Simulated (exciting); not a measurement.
# Core excitons at the Th L₃ edge of BaThO3, part 2 of 3

Aim: the Th L₃ absorption edge of BaThO3 with the electron–hole interaction treated explicitly, and what each term of the kernel does.

exciting sodium; X-ray absorption, core-level Bethe-Salpeter equation, exchange and statically screened direct term, Tamm-Dancoff, all-electron LAPW+lo LDA.

So far. Step 3 (A richer basis for the empty states): Against the first ground state the total energy moves by -7 meV an atom and the gap by 0.00 eV.

The database entry behind the starting cell is an old determination (1934), so it need not match the best structure at ambient conditions.

## 4. Screening, kernels and BSE for Th atom 1

The absorber has 6 O at 2.24 Å (octahedral, site symmetry m-3m).

input.xml reads:

```
<input>
  <title>BaThO3</title>
  <structure speciespath="." autormt="false" epslat="1.0e-5">
    <crystal>
      <basevect>8.4659730368 0.0000000000 0.0000000000</basevect>
      <basevect>0.0000000000 8.4659730368 0.0000000000</basevect>
      <basevect>0.0000000000 0.0000000000 8.4659730368</basevect>
    </crystal>
    <species speciesfile="Th.xml" rmt="2.464">
      <atom coord="0.5000000000 0.5000000000 0.5000000000"/>
    </species>
    <species speciesfile="Ba.xml" rmt="2.464">
      <atom coord="0.0000000000 0.0000000000 0.0000000000"/>
    </species>
    <species speciesfile="O.xml" rmt="1.642">
      <atom coord="0.5000000000 0.0000000000 0.5000000000"/>
      <atom coord="0.0000000000 0.5000000000 0.5000000000"/>
      <atom coord="0.5000000000 0.5000000000 0.0000000000"/>
    </species>
  </structure>
  <groundstate do="skip" xctype="LDA_PW" ngridk="3 3 3" rgkmax="7" gmaxvr="14" nempty="8" swidth="0.001" maxscl="100" epsengy="1e-5"/>
  <xs xstype="BSE" ngridk="3 3 3" ngridq="3 3 3" vkloff="0.097 0.273 0.493" rgkmax="7" nempty="59" gqmax="3" lmaxapwwf="5" lmaxemat="3" broad="0.13083" tevout="true">
    <energywindow intv="593.052 594.669" points="440"/>
    <screening screentype="full" nempty="84"/>
    <BSE xas="true" xasspecies="1" xasatom="1" xasedge="L3" bsetype="singlet" nstlxas="1 55"/>
    <qpointset>
      <qpoint>0 0 0</qpoint>
    </qpointset>
    <plan>
      <doonly task="xsgeneigvec"/>
      <doonly task="writepmatxs"/>
      <doonly task="scrgeneigvec"/>
      <doonly task="scrwritepmat"/>
      <doonly task="screen"/>
      <doonly task="scrcoulint"/>
    </plan>
  </xs>
</input>
```

input.xml for the exchange start (cutoff and plan only) reads:

```
  gqmax="2"
  <plan>
    <doonly task="exccoulint"/>
  </plan>
```

input.xml for the last start (plan only) reads:

```
  <plan>
    <doonly task="bse"/>
  </plan>
```

Launch:

```
$ OMP_NUM_THREADS=1 mpirun -n 2 exciting
$ OMP_NUM_THREADS=1 mpirun -n 2 exciting
$ OMP_NUM_THREADS=2 exciting
```

Numbers of over 12 decimals in the logs are rounded to 6 here.

Log:

```text
| EXCITING SODIUM started for task xsgeneigvec ( 301)                          =
One-shot GS runs for BSE calculations
One-shot GS runs for k+qmt/2 grids
Info(xsgeneigvec): Generating eigenvectors for Q-point      1
Info(xsgeneigvec): Generation of eigenvectors finished
| EXCITING SODIUM started for task writepmatxs ( 320)                          =
Info(writepmatxs): Momentum matrix elements finished
| EXCITING SODIUM started for task scrgeneigvec ( 401)                         =
One-shot GS runs for BSE calculations
One-shot GS runs for k+qmt/2 grids
Info(xsgeneigvec): Generating eigenvectors for Q-point      1
Using screening GS parameters.
Info(xsgeneigvec): Generation of eigenvectors finished
| EXCITING SODIUM started for task scrwritepmat ( 420)                         =
Info(writepmatxs): Momentum matrix elements finished
Info(scrwritepmat): Momentum matrix elements for screening finished
| EXCITING SODIUM started for task screen ( 430)                               =
Info(screenlauncher): Calculating screening for unshifted q-grid.
Info(screenlauncher): Number of q points:       4
Info(screenlauncher): lowest (partially)  unoccupied state:     31
Info(screenlauncher): highest (partially) occupied state  :     30
Info(screenlauncher): number of occupied states considered:   30
Info(screenlauncher): number of unoccupied states considered:   85
Info(screenlauncher): Starting loop over q-points
Info(screenlauncher): Screening for unshifted q-grid finished
Info(screenlauncher): Screening finished
| EXCITING SODIUM started for task scrcoulint ( 440)                           =
Info(scrcoulintlauncher): Setting up screened Coulomb interaction matrix W.
Info(scrcoulintlauncher): Using momentum transfer vectors from list :   1 to  1
Info(scrcoulintlauncher): Calculating screened Coulomb interaction matrix W
Info(scrcoulintlauncher): Momentum transfer list index: iqmt=  1
Info(scrcoulintlauncher): Momentum transfer: vqmtl=   0.000   0.000   0.000
Info(scrcoulintlauncher): Calculating RR block of W
Info(scrcoulint): Inspecting occupations...
Info(setranges_modxs): Number of non-reduced k-points:       27
Info(setranges_modxs): Number of states considered:       90
Info(setranges_modxs): Number of (partially) occupied states:       68
Info(setranges_modxs): Highest (partially) occupied states:       30
Info(setranges_modxs): Number of (partially) unoccupied states:       60
Info(setranges_modxs): Lowest (partially) unoccupied states:       31
Info(scrcoulint): Selecting transitions...
Info(select_transitions): Inspecting transitions in the  band interval:
  lowest occupied state:   7
  highest occupied state:  10
  lowest unoccupied state:  31
  highest unoccupied state:  85
  Opening gap with a scissor of:      0.000/H      0.000/eV
Info(select_transitions): Number of participating transitions:    5940
Info(scrcoulint): Size of file SCCLI will be about     0.272620 GB
Info(scrcoulint): Using q-grid
Info(scrcoulint): Number of reduced q-points:      4
Info(scrcoulint): Number of non-reduced q-points:     27
Info(scrcoulint): Calculating W(G1,G2,qr) fourier coefficients
Info(scrcoulint): Calculating W matrix elements
Info(scrcoulintlauncher): Screened coulomb interaction finished for iqmt=   1
| EXCITING SODIUM started for task exccoulint ( 441)                           =
Info(exccoulintlauncher): Setting up exchange interaction matrix V.
Info(exccoulintlauncher): Using momentum transfer vectors from list :   1 to  1
Info(exccoulintlauncher):Calculating exchange interaction matrix V
Info(exccoulintlauncher): Momentum transfer list index: iqmt=  1
Info(exccoulintlauncher): Momentum transfer: vqmtl=   0.000   0.000   0.000
Info(exccoulintlauncher): Calculating RR block of V
Info(exccoulint): Inspecting occupations...
Info(setranges_modxs): Number of non-reduced k-points:       27
Info(setranges_modxs): Number of states considered:       90
Info(setranges_modxs): Number of (partially) occupied states:       68
Info(setranges_modxs): Highest (partially) occupied states:       30
Info(setranges_modxs): Number of (partially) unoccupied states:       60
Info(setranges_modxs): Lowest (partially) unoccupied states:       31
Info(exccoulint): Selecting transitions...
Info(select_transitions): Inspecting transitions in the  band interval:
  lowest occupied state:   7
  highest occupied state:  10
  lowest unoccupied state:  31
  highest unoccupied state:  85
  Opening gap with a scissor of:      0.000/H      0.000/eV
Info(select_transitions): Number of participating transitions:    5940
Info(exccoulint): Size of file EXCLI will be about     0.272620 GB
Info(exccoulint): Generating plane wave matrix elements for momentum transfer iqmt=   1
  Timing (in seconds)	   :    1993.543
Info(exccoulint): Generating V matrix elements
Info(exccoulint): Zeroing Coulomb potential at G+qmt index:  1
Info(exccoulintlauncher): Exchange interaction finished for iqmt=   1
| EXCITING SODIUM started for task bse ( 445)                                  =
Info(bselauncher): Init time:    3.580931
Info(bselauncher): Setting up and diagonalizing BSE Hamiltonian.
Info(bselauncher): Using momentum transfer vectors from list :   1 to  1
Info(bselauncher): Distributing qmt-points over   1 processes.
Info(bselauncher): BSE type: singlet
Info(bselauncher): Momentum transfer list index: iqmt=  1
Info(bselauncher): Momentum transfer: vqmtl=   0.000   0.000   0.000
Info(bse): Inspecting occupations...
Info(setranges_modxs): Number of non-reduced k-points:       27
Info(setranges_modxs): Number of states considered:       90
Info(setranges_modxs): Number of (partially) occupied states:       68
Info(setranges_modxs): Highest (partially) occupied states:       30
Info(setranges_modxs): Number of (partially) unoccupied states:       60
Info(setranges_modxs): Lowest (partially) unoccupied states:       31
Info(select_transitions): Inspecting transitions in the  band interval:
  lowest occupied state:   7
  highest occupied state:  10
  lowest unoccupied state:  31
  highest unoccupied state:  85
  Opening gap with a scissor of:      0.000/H      0.000/eV
Info(select_transitions): Number of participating transitions:    5940
Info(bse): Selecting transitions...
Info(bse):bsegap (eV): 16150.139462
Info(bse): Assembling BSE matrix
  RR/RA blocks of global BSE-Hamiltonian:
  Size of the Hamiltonian:    5940
  Number of k-points:      27
  Distributing matrix to   1 processes
  Local matrix shape   5940 x  5940
Info(bse): max local RAM needed for BSE matrices ~     0.525767 GB
Info(setup_bse_block): Setting up RR part of hamiltonian
Info(setup_bse_block): Singlet spin state
Info(bse): Diagonalizing RR Hamiltonian (TDA)
Info(bse): Invoking Lapack routine ZHEEVR
      5940 eigen solutions found in the interval:
         i1=       1 i2=    5940
Info(bse): Writing excition energies and oscillator strengths to text file.
Info(makespectrum_dist): Making spectrum using formula for coupling with time reversed AR basis.
Info(makespectrum_dist): Using formalism for vanishing momentum transfer.
Info(writederived): Writing quantities derived from the macroscopic dielectric function.
Info(bselauncher): Spectrum finished for iqmt=  1
Info(bselauncher): All done for BSE type singlet
```

It took 52 min on 2 MPI ranks of Arm Neoverse N1, shared host.

Wall time by task: xsgeneigvec 40 s, writepmatxs 34 s, scrgeneigvec 34 s, scrwritepmat 12 s, screen 2.6 min, scrcoulint 9.5 min, exccoulint 33 min, bse 4.5 min.

The Th L₃ spectrum of Th atom 1 (energy from the Kohn–Sham onset, core level to the lowest empty state found on the meshes used, 16149.76 eV; the ground-state mesh sets it, and the shifted mesh has its lowest transition 0.37 eV above it; Im ε scaled to the maximum of the singlet run; cut below the end of the band set):

```csv
E (eV),Im ε
-11.5,0.08
-11.0,0.09
-10.5,0.09
-10.0,0.10
-9.5,0.10
-9.0,0.11
-8.5,0.12
-8.0,0.13
-7.5,0.14
-7.0,0.15
-6.5,0.17
-6.0,0.18
-5.5,0.20
-5.0,0.22
-4.5,0.25
-4.0,0.27
-3.5,0.31
-3.0,0.34
-2.5,0.39
-2.0,0.44
-1.5,0.49
-1.0,0.54
-0.5,0.60
0.0,0.66
0.5,0.71
1.0,0.75
1.5,0.79
2.0,0.82
2.5,0.85
3.0,0.88
3.5,0.90
4.0,0.92
4.5,0.94
5.0,0.95
5.5,0.97
6.0,0.98
6.5,0.99
7.0,1.00
7.5,1.00
8.0,0.98
8.5,0.95
9.0,0.92
9.5,0.88
10.0,0.84
10.5,0.80
11.0,0.76
11.5,0.72
12.0,0.69
12.5,0.66
13.0,0.63
13.5,0.61
14.0,0.59
14.5,0.57
15.0,0.55
15.5,0.54
16.0,0.53
16.5,0.51
17.0,0.50
17.5,0.50
18.0,0.49
18.5,0.48
19.0,0.47
19.5,0.46
20.0,0.44
20.5,0.43
21.0,0.42
21.5,0.40
22.0,0.39
22.5,0.37
23.0,0.36
23.5,0.34
```

Maxima (height): 7.0 eV (1.00).

The Hamiltonian has 5940 rows. The lowest groups of eigenvalues and the brightest ones, on the scale above (the program counts from the shifted mesh's onset, 0.37 eV higher). Core spinors bring spin-forbidden partners, so dark means forbidden by spin or by symmetry, and the shifted mesh splits states that symmetry would keep together:

```csv
energy (eV),states within 10 meV,relative strength
-4.366,4,dark
-4.008,12,dark
-3.203,10,dark
-3.190,2,dark
-0.274,4,0.0022
-0.220,4,0.0095
-0.198,4,0.050
-0.054,4,0.22
0.017,4,0.19
0.073,4,0.23
7.001,4,0.28
7.088,8,0.26
7.310,4,0.24
7.418,4,1.00
```

## 5. Independent particles

Edit input.xml of step 4 so:

```diff
@@ -24,3 +24,3 @@
     <screening screentype="full" nempty="84"/>
-    <BSE xas="true" xasspecies="1" xasatom="1" xasedge="L3" bsetype="singlet" nstlxas="1 55"/>
+    <BSE xas="true" xasspecies="1" xasatom="1" xasedge="L3" bsetype="IP" nstlxas="1 55"/>
     <qpointset>
@@ -29,8 +29,3 @@
     <plan>
-      <doonly task="xsgeneigvec"/>
-      <doonly task="writepmatxs"/>
-      <doonly task="scrgeneigvec"/>
-      <doonly task="scrwritepmat"/>
-      <doonly task="screen"/>
-      <doonly task="scrcoulint"/>
+      <doonly task="bse"/>
     </plan>
```

Launch:

```
$ OMP_NUM_THREADS=2 exciting
```

Log:

```text
| EXCITING SODIUM started for task bse ( 445)                                  =
Info(bselauncher): Init time:    3.589366
Info(bselauncher): Setting up and diagonalizing BSE Hamiltonian.
Info(bselauncher): Using momentum transfer vectors from list :   1 to  1
Info(bselauncher): Distributing qmt-points over   1 processes.
Info(bselauncher): BSE type: IP
Info(bselauncher): Momentum transfer list index: iqmt=  1
Info(bselauncher): Momentum transfer: vqmtl=   0.000   0.000   0.000
Info(bse): Inspecting occupations...
Info(setranges_modxs): Number of non-reduced k-points:       27
[...]
highest unoccupied state:  85
  Opening gap with a scissor of:      0.000/H      0.000/eV
Info(select_transitions): Number of participating transitions:    5940
Info(bse): Selecting transitions...
Info(bse):bsegap (eV): 16150.139462
Info(bse): IP requested, nothing much to do
Info(bse): Writing excition energies and oscillator strengths to text file.
Info(makespectrum_dist): Making spectrum using formula for coupling with time reversed AR basis.
Info(makespectrum_dist): Using formalism for vanishing momentum transfer.
Info(writederived): Writing quantities derived from the macroscopic dielectric function.
Info(bselauncher): Spectrum finished for iqmt=  1
Info(bselauncher): All done for BSE type IP
```

The job ended after 4.5 s (2 threads).

Maxima (height): 10.1 eV (0.94). Against the singlet run the r.m.s. difference is 26 %. Moving the earlier curve by +3.2 eV leaves 5 %. The highest maximum lies at 10.1 eV (0.94), against 7.0 eV (1.00).

## 6. Exchange alone

Edit input.xml of step 5 so:

```diff
@@ -24,3 +24,3 @@
     <screening screentype="full" nempty="84"/>
-    <BSE xas="true" xasspecies="1" xasatom="1" xasedge="L3" bsetype="IP" nstlxas="1 55"/>
+    <BSE xas="true" xasspecies="1" xasatom="1" xasedge="L3" bsetype="RPA" nstlxas="1 55"/>
     <qpointset>
```

Launch:

```
$ OMP_NUM_THREADS=2 exciting
```

Log:

```text
| EXCITING SODIUM started for task bse ( 445)                                  =
Info(bselauncher): Init time:    3.605441
Info(bselauncher): Setting up and diagonalizing BSE Hamiltonian.
Info(bselauncher): Using momentum transfer vectors from list :   1 to  1
Info(bselauncher): Distributing qmt-points over   1 processes.
Info(bselauncher): BSE type: RPA
Info(bselauncher): Momentum transfer list index: iqmt=  1
Info(bselauncher): Momentum transfer: vqmtl=   0.000   0.000   0.000
Info(bse): Inspecting occupations...
Info(setranges_modxs): Number of non-reduced k-points:       27
[...]
Info(setup_bse_block): Setting up RR part of hamiltonian
Info(setup_bse_block): Using RPA approximation
Info(bse): Diagonalizing RR Hamiltonian (TDA)
Info(bse): Invoking Lapack routine ZHEEVR
      5940 eigen solutions found in the interval:
         i1=       1 i2=    5940
Info(bse): Writing excition energies and oscillator strengths to text file.
Info(makespectrum_dist): Making spectrum using formula for coupling with time reversed AR basis.
Info(makespectrum_dist): Using formalism for vanishing momentum transfer.
Info(writederived): Writing quantities derived from the macroscopic dielectric function.
Info(bselauncher): Spectrum finished for iqmt=  1
Info(bselauncher): All done for BSE type RPA
```

It took 4.4 min on 2 threads.

Maxima (height): 10.1 eV (0.94). The spectrum is that of the independent-particle run within 1 %.

## 7. Direct term alone

Edit input.xml of step 6 so:

```diff
@@ -24,3 +24,3 @@
     <screening screentype="full" nempty="84"/>
-    <BSE xas="true" xasspecies="1" xasatom="1" xasedge="L3" bsetype="RPA" nstlxas="1 55"/>
+    <BSE xas="true" xasspecies="1" xasatom="1" xasedge="L3" bsetype="triplet" nstlxas="1 55"/>
     <qpointset>
```

Launch:

```
$ OMP_NUM_THREADS=2 exciting
```

Log:

```text
| EXCITING SODIUM started for task bse ( 445)                                  =
Info(bselauncher): Init time:    3.584597
Info(bselauncher): Setting up and diagonalizing BSE Hamiltonian.
Info(bselauncher): Using momentum transfer vectors from list :   1 to  1
Info(bselauncher): Distributing qmt-points over   1 processes.
Info(bselauncher): BSE type: triplet
Info(bselauncher): Momentum transfer list index: iqmt=  1
Info(bselauncher): Momentum transfer: vqmtl=   0.000   0.000   0.000
Info(bse): Inspecting occupations...
[...]
Info(setup_bse_block): Setting up RR part of hamiltonian
Info(setup_bse_block): Triplet spin state
Info(bse): Diagonalizing RR Hamiltonian (TDA)
Info(bse): Invoking Lapack routine ZHEEVR
      5940 eigen solutions found in the interval:
         i1=       1 i2=    5940
Info(bse): Writing excition energies and oscillator strengths to text file.
Info(makespectrum_dist): Making spectrum using formula for coupling with time reversed AR basis.
Info(makespectrum_dist): Using formalism for vanishing momentum transfer.
Info(writederived): Writing quantities derived from the macroscopic dielectric function.
Info(bselauncher): Spectrum finished for iqmt=  1
Info(bselauncher): All done for BSE type triplet
```

It took 4.3 min on 2 threads.

Maxima (height): 7.0 eV (1.00). The spectrum is that of the singlet run within 1 %.

## 8. Broadening

Changed against the first singlet run: half width (eV) from 3.56 to 10.68.

Edit input.xml of step 7 so:

```diff
@@ -21,6 +21,6 @@
   <groundstate do="skip" xctype="LDA_PW" ngridk="3 3 3" rgkmax="7" gmaxvr="14" nempty="8" swidth="0.001" maxscl="100" epsengy="1e-5"/>
-  <xs xstype="BSE" ngridk="3 3 3" ngridq="3 3 3" vkloff="0.097 0.273 0.493" rgkmax="7" nempty="59" gqmax="3" lmaxapwwf="5" lmaxemat="3" broad="0.13083" tevout="true">
+  <xs xstype="BSE" ngridk="3 3 3" ngridq="3 3 3" vkloff="0.097 0.273 0.493" rgkmax="7" nempty="59" gqmax="3" lmaxapwwf="5" lmaxemat="3" broad="0.39248" tevout="true">
     <energywindow intv="593.052 594.669" points="440"/>
     <screening screentype="full" nempty="84"/>
-    <BSE xas="true" xasspecies="1" xasatom="1" xasedge="L3" bsetype="triplet" nstlxas="1 55"/>
+    <BSE xas="true" xasspecies="1" xasatom="1" xasedge="L3" bsetype="singlet" nstlxas="1 55"/>
     <qpointset>
```

Launch:

```
$ OMP_NUM_THREADS=2 exciting
```

Log:

```text
| EXCITING SODIUM started for task bse ( 445)                                  =
Info(bselauncher): Init time:    3.571303
Info(bselauncher): Setting up and diagonalizing BSE Hamiltonian.
Info(bselauncher): Using momentum transfer vectors from list :   1 to  1
Info(bselauncher): Distributing qmt-points over   1 processes.
Info(bselauncher): BSE type: singlet
Info(bselauncher): Momentum transfer list index: iqmt=  1
Info(bselauncher): Momentum transfer: vqmtl=   0.000   0.000   0.000
Info(bse): Inspecting occupations...
[...]
Info(setup_bse_block): Setting up RR part of hamiltonian
Info(setup_bse_block): Singlet spin state
Info(bse): Diagonalizing RR Hamiltonian (TDA)
Info(bse): Invoking Lapack routine ZHEEVR
      5940 eigen solutions found in the interval:
         i1=       1 i2=    5940
Info(bse): Writing excition energies and oscillator strengths to text file.
Info(makespectrum_dist): Making spectrum using formula for coupling with time reversed AR basis.
Info(makespectrum_dist): Using formalism for vanishing momentum transfer.
Info(writederived): Writing quantities derived from the macroscopic dielectric function.
Info(bselauncher): Spectrum finished for iqmt=  1
Info(bselauncher): All done for BSE type singlet
```

Wall time 4.5 min (2 threads).

The spectrum differs from the singlet run by 37 % r.m.s. The highest maximum lies at 7.2 eV (0.54), against 7.0 eV (1.00). Only the width of each line changes; the area stays. A table step wider than the lines misses their tops.

```csv
E (eV),first run,this run
-11.0,0.09,0.18
-10.0,0.10,0.20
-9.0,0.11,0.21
-8.0,0.13,0.23
-7.0,0.15,0.25
-6.0,0.18,0.28
-5.0,0.22,0.30
-4.0,0.27,0.33
-3.0,0.34,0.36
-2.0,0.44,0.38
-1.0,0.54,0.41
0.0,0.66,0.44
1.0,0.75,0.46
2.0,0.82,0.49
3.0,0.88,0.51
4.0,0.92,0.52
5.0,0.95,0.53
6.0,0.98,0.54
7.0,1.00,0.54
8.0,0.98,0.54
9.0,0.92,0.54
10.0,0.84,0.53
11.0,0.76,0.52
12.0,0.69,0.50
13.0,0.63,0.49
14.0,0.59,0.47
15.0,0.55,0.45
16.0,0.53,0.44
17.0,0.50,0.42
18.0,0.49,0.40
19.0,0.47,0.38
20.0,0.44,0.36
21.0,0.42,0.35
22.0,0.39,0.33
23.0,0.36,0.31
```

(Continued in part 3 of 3.)

[Banner, clock and machine lines of the logs are left out without a mark of their own.]

[Logs are printed without paths, hosts, clocks, repeated set-up lines and the standing remarks that a program may print on its own settings, such as how far it seeks lower states.]

[Hosts, paths, dates, database ids (printed as entryN), source tags and the programs' standing remarks are cut or masked in the printed files.]
